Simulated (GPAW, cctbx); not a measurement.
## How far are the atoms of Zn2PBr from free atoms?

Aim: compute the bonding part of the density of Zn2PBr, find which reflections carry it, and see how it biases an ordinary refinement.

The start was made by putting kin elements into a known structure type; the compound need not exist, or be stable, in this form. All numbers below are calculated.

## 1. Relax the structure

The density hangs on the geometry, so cell and atoms are relaxed first, with the symmetry held. The cutoff is set higher than for the density because stress converges slowly with plane waves.

Settings: GPAW 26.7.0, PBE, 570 eV, 6×6×6 k-points, Fermi–Dirac width 0.1 eV, BFGS to 0.03 eV/Å.

```text
cell
1.0
    -1.893000000    3.278772179    0.000000000
    -3.786000000    0.000000000    0.000000000
    -1.893000000    1.092924060    6.335666667
Br Zn P
1 2 1
Direct
0.000000000 0.000000000 0.000000000
0.235900000 0.235900000 0.292300000
0.764100000 0.764100000 0.707700000
0.500000000 0.500000000 0.500000000
```

```console
$ OMP_NUM_THREADS=1 mpirun -n 4 gpaw python run.py > gpaw.log
```

```text
BFGS:    0      -10.190879        0.888845
BFGS:    1      -10.213335        0.822843
BFGS:    2      -10.327497        0.204630
BFGS:    3      -10.330768        0.137720
BFGS:    4      -10.331624        0.125067
BFGS:    5      -10.336481        0.006800
cell  3.7924 3.7924 6.7132  73.59 73.59 60.00
volume 79.042 A^3, largest force 0.001 eV/A, largest stress 0.06 GPa
```

After 5 steps the volume has changed by +0.5 % and the energy by -0.146 eV; the largest stress left is 0.06 GPa. It took 68 s on 4 cores of AMD EPYC 9R14 (Zen 4) (shared host), peak memory 1.2 GiB.

Relaxed structure: R-3m (no. 166), a = 3.7924 Å, b = 3.7924 Å, c = 19.0382 Å, α = 90.00°, β = 90.00°, γ = 120.00°.

| atom | mult. | x | y | z |
| --- | --- | --- | --- | --- |
| Br1 | 3 | 0 | 0 | 0 |
| Zn1 | 6 | 2/3 | 1/3 | 0.1058 |
| P1 | 3 | 1/3 | 2/3 | 1/6 |

## 2. Density and charge transfer

X-rays see the whole electron density, so the PAW density is rebuilt with its core regions. Subtracting spherical free atoms from the same code cancels the cores and leaves the deformation density Δρ, the part due to bonding.

Settings: PBE, 450 eV, 7×7×7 k-points, Fermi–Dirac width 0.1 eV; primitive cell of 4 atoms.

```console
$ OMP_NUM_THREADS=1 mpirun -n 4 gpaw python run.py > gpaw.log
```

```text
|iter:   1|       0s |  -11.076280 | +0.24 |       |
|iter:   2|       1s |  -10.921766 | -1.09 | -1.21 |
|iter:   3|       2s |  -10.309044 | -1.14 | -1.26 |
...
|iter:   8|       9s |  -10.306644c| -5.78 | -3.61 |
|iter:   9|      10s |  -10.306646c| -7.29 | -4.46c|
|iter:  10|      11s |  -10.306646c| -8.47c| -4.98c|
```

```text
gpts.py:43: UserWarning: Initial realspace grid (20,20,35) inconsistent with symmetries.
gpts.py:43: UserWarning: Initial realspace grid (20,20,35) inconsistent with symmetries.
gpts.py:43: UserWarning: Initial realspace grid (20,20,35) inconsistent with symmetries.
gpts.py:43: UserWarning: Initial realspace grid (20,20,35) inconsistent with symmetries.
gpts.py:70: UserWarning: Using symmetrized grid: (35,35,35).
gpts.py:70: UserWarning: Using symmetrized grid: (35,35,35).
gpts.py:70: UserWarning: Using symmetrized grid: (35,35,35).
gpts.py:70: UserWarning: Using symmetrized grid: (35,35,35).
grid (70, 70, 70)  electrons 110.000  moved by bonding 0.706 e
deformation density beyond 0.5 A of the nuclei: max 0.076, min -0.075 e/A^3
atom        x       y       z   Voronoi charge  moment
Br1    0.0000  0.0000  0.0000     -0.200       0.00
Zn2    0.2275  0.2275  0.3174      0.274       0.00
Zn3    0.7725  0.7725  0.6826      0.274       0.00
P 4    0.5000  0.5000  0.5000     -0.348       0.00
mean inner potential of superposed free atoms 14.677 V
total magnetic moment 0.000 muB
```

Deformation density in a plane through the shortest contact of the Zn atom at the origin, in 0.01 e/Å³ (clipped at ±99); x from -1.6 to 4.1 Å, y from 2.4 down to -2.4 Å:

```text
  7   5   .   .   .   3   7   2  -6   .   .  -2  -6  -2   1   2
  5   4  -1   .  -2   3   5   1  -5  -3  -1  -6  -4  -1   0   1
  2   3   3   5   5   4   3   0  -2  -3  -2   0   0   0   0   0
  0   2   4   6   6   3   1   0   1   4   6   6   4   2   0  -1
  0   0   0  -2  -4  -4  -2   1   3   4   5   4   3   3   2  -1
  0  -2  -5  -6   .  -3  -5   2   5   2  -2   .  -1   5   5  -1
  1  -2  -6  -1   .   .  -6   3   7   2   .   .  -2   5   7  -2
  1  -1  -6  -4   .  -3  -5   3   6   2  -2   .  -1   4   5  -2
  1  -1  -4  -6  -6  -6  -3   1   3   3   3   5   5   4   2  -1
  0   0  -1  -2  -2  -2  -1   0   1   2   5   7   5   2   1   0
  0   0   0   1   1   1   0   0   0   0   0  -1  -3  -3  -1   1
  0   0   1   2   2   2   1   0   0  -2  -6  -5   .  -5  -3   4
  0   1   1   1   1   0   1   1   0  -3  -6   .   .   .  -4   6
```

Atoms in or within 0.15 Å of the plane: Zn (0.0, 0.0), Zn (2.9, -2.4), Zn (2.0, 2.4), P (-0.4, 2.4), P (2.5, 0.0) Å. Dots mark points within about 0.45 Å of a nucleus; large values next to them are atomic features.

P gains most (-0.35 e) and Zn loses most (+0.27 e), which isn't the order of electronegativity: valence and coordination count too, and Voronoi cells cut space at the midplane whatever the atoms' sizes. Such charges fall far short of formal ones, since overlapping free atoms already put density on their neighbours. Along the shortest contact from the Zn atom at the map's origin, Zn–P at 2.48 Å, Δρ is +0.07 e/Å³ at the midpoint and highest, +0.07, 1.42 Å from Zn (points within 0.5 Å of a nucleus left out): a modest build-up. At the midpoints of other shortest contacts it is +0.01 (Br–Zn, 2.98 Å) and 0.00 (Zn–Zn, 3.19 Å) e/Å³. Point values carry grid noise of about 0.01 e/Å³. The run needed 10 iterations, 20 s.

## 3. From the density to structure factors

The Fourier components of Δρ, added to those of the free atoms, give the static X-ray structure factors; the Mott–Bethe relation turns them into the Fourier components V of the potential that fast electrons feel.

```text
static structure factors of the conventional cell: F in electrons, V (Mott-Bethe) in volts
   h  k  l      d  |F| table  |F| free   |F| DFT   change   |V| free  |V| DFT  change %
   0  0  3  6.3461    11.876    11.956    12.148    0.191     1.591    1.442     -9.4
   1  0  1  3.2365    77.043    77.007    76.689   -0.318     1.686    1.751      3.8
   0  0  6  3.1730    20.804    20.972    22.368    1.395     1.921    1.650    -14.1
   1  0 -2  3.1047    25.504    25.277    23.892   -1.384     0.449    0.191    -57.5
   1  0  4  2.7032   243.156   243.017   242.836   -0.181     8.336    8.362      0.3
   1  0 -5  2.4870   146.554   146.253   146.215   -0.037     3.652    3.656      0.1
   0  0  9  2.1154   181.541   180.845   180.943    0.098     4.422    4.414     -0.2
   1  0  7  2.0947    65.001    64.409    64.359   -0.051     2.200    2.204      0.2
   1  0 -8  1.9271   160.165   159.862   159.309   -0.552     4.807    4.847      0.8
   1  1  0  1.8962   234.773   233.989   233.427   -0.562     6.673    6.712      0.6
   1  1  3  1.8168     5.918     5.613     5.429   -0.184     0.535    0.547      2.2
   1  0 10  1.6471    77.380    77.472    77.255   -0.217     2.313    2.324      0.5
   2  0 -1  1.6361    62.794    62.622    62.828    0.206     1.175    1.165     -0.9
   1  1  6  1.6277    15.062    15.559    15.187   -0.371     0.783    0.802      2.4
```

The largest X-ray change is +1.40 e on 006, 6.7 % of |F|. For electrons V goes as (Z − F)/g², so a change of F counts against Z − F, which is small at low angle and wherever the atoms' terms cancel: |V| of 1 0 -2 moves by -57.5 % (0.45 to 0.19 V) against -5.5 % in |F|. These compare absolute values; so weak a component may also change sign. The tabulated Hartree–Fock atoms differ from the free DFT atoms by up to 0.78 e, so the choice of reference atom matters too.

## 4. Which functional?

The same geometry is run with other functionals, to see whether the bonding signal is larger than the spread between approximations. Free atoms are LDA for LDA and PBE otherwise; meta-GGAs and hybrids keep PBE cores. Any other changed setting is in the row's label.

```
   run  ΔF 006 (e)  ΔF 1 0 -2 (e)  ΔF 110 (e)  q(P) (e)  moved (e)  time
   PBE      +1.395         -1.384      -0.562    -0.348      0.706  20 s
   LDA      +1.292         -1.281      -0.589    -0.315      0.655  19 s
r2SCAN      +1.538         -1.477      -0.483    -0.394      0.848  70 s
```

At the base's settings ΔF(006) spans +1.292 to +1.538 e, a spread of 18 % of the PBE value; over the three listed reflections the spread is at most 19 %, so sign and size hold across the functionals. Times are from shared hosts.

## 5. What a spherical-atom refinement makes of it

Routine crystallography fits spherical atoms. To see the bias, intensities are simulated from tabulated atoms plus the DFT change ΔF, so that bonding alone can misfit (3634 reflections of the full sphere, merged to the counts below, to 0.45 Å, 0.5 % proportional noise plus counting noise, assumed isotropic U as listed, Δρ smeared by the mean U) and refined with cctbx over different ranges.

```csv
range,data,R1,GooF,U Br1 (true 0.0084),U Zn1 (true 0.0089),U P1 (true 0.0112),largest shift (Å),"Δρ max, min (e/Å³)"
all data,391,0.0049,1.08,0.0084,0.0089,0.0112,0.0002,"0.24, -0.19"
"low resolution, d > 0.84",71,0.0033,1.43,0.0084,0.0088,0.0110,0.0001,"0.09, -0.08"
"high order, d < 0.75",292,0.0063,0.98,0.0084,0.0089,0.0112,0.0002,"0.18, -0.17"
"occupancies free, d > 0.7",119,0.0034,1.26,0.0084,0.0089,0.0114,0.0001,"0.11, -0.15"
```

With all data GooF is 1.08, diluted by the many high-angle data; the misfit shows at low resolution; the top residual peak lies 1.54 Å from P and 2.22 Å from Zn. No U is off by more than 3 s.u. at low resolution. With Br1 held at 1 and the scale free, the other occupancies refine to Zn1 0.999(0.001) and P1 1.004(0.003), within three s.u. of full.

## 6. Answer

Bonding moves 0.71 e in the primitive cell of Zn2PBr and changes the structure factors of the conventional cell in the table above by at most 1.40 e (006, 6.7 %). The shortest bond, Zn–P, has Δρ = +0.07 e/Å³ at its midpoint. At the base's settings ΔF(006) spans +1.292 to +1.538 e, a spread of 18 % of the PBE value; over the three listed reflections the spread is at most 19 %, so sign and size hold across the functionals. With all data GooF is 1.08, diluted by the many high-angle data. Limits: static density, frozen cores, no spin–orbit coupling.

[Outputs are excerpts: Python notices, other lines and further rows are left out; steps that failed or that the build refused (PBEsol, TPSS) are not shown.]

[Logs are printed without paths, hosts, clocks, repeated set-up lines and the standing remarks that a program may print on its own settings, such as how far it seeks lower states.]
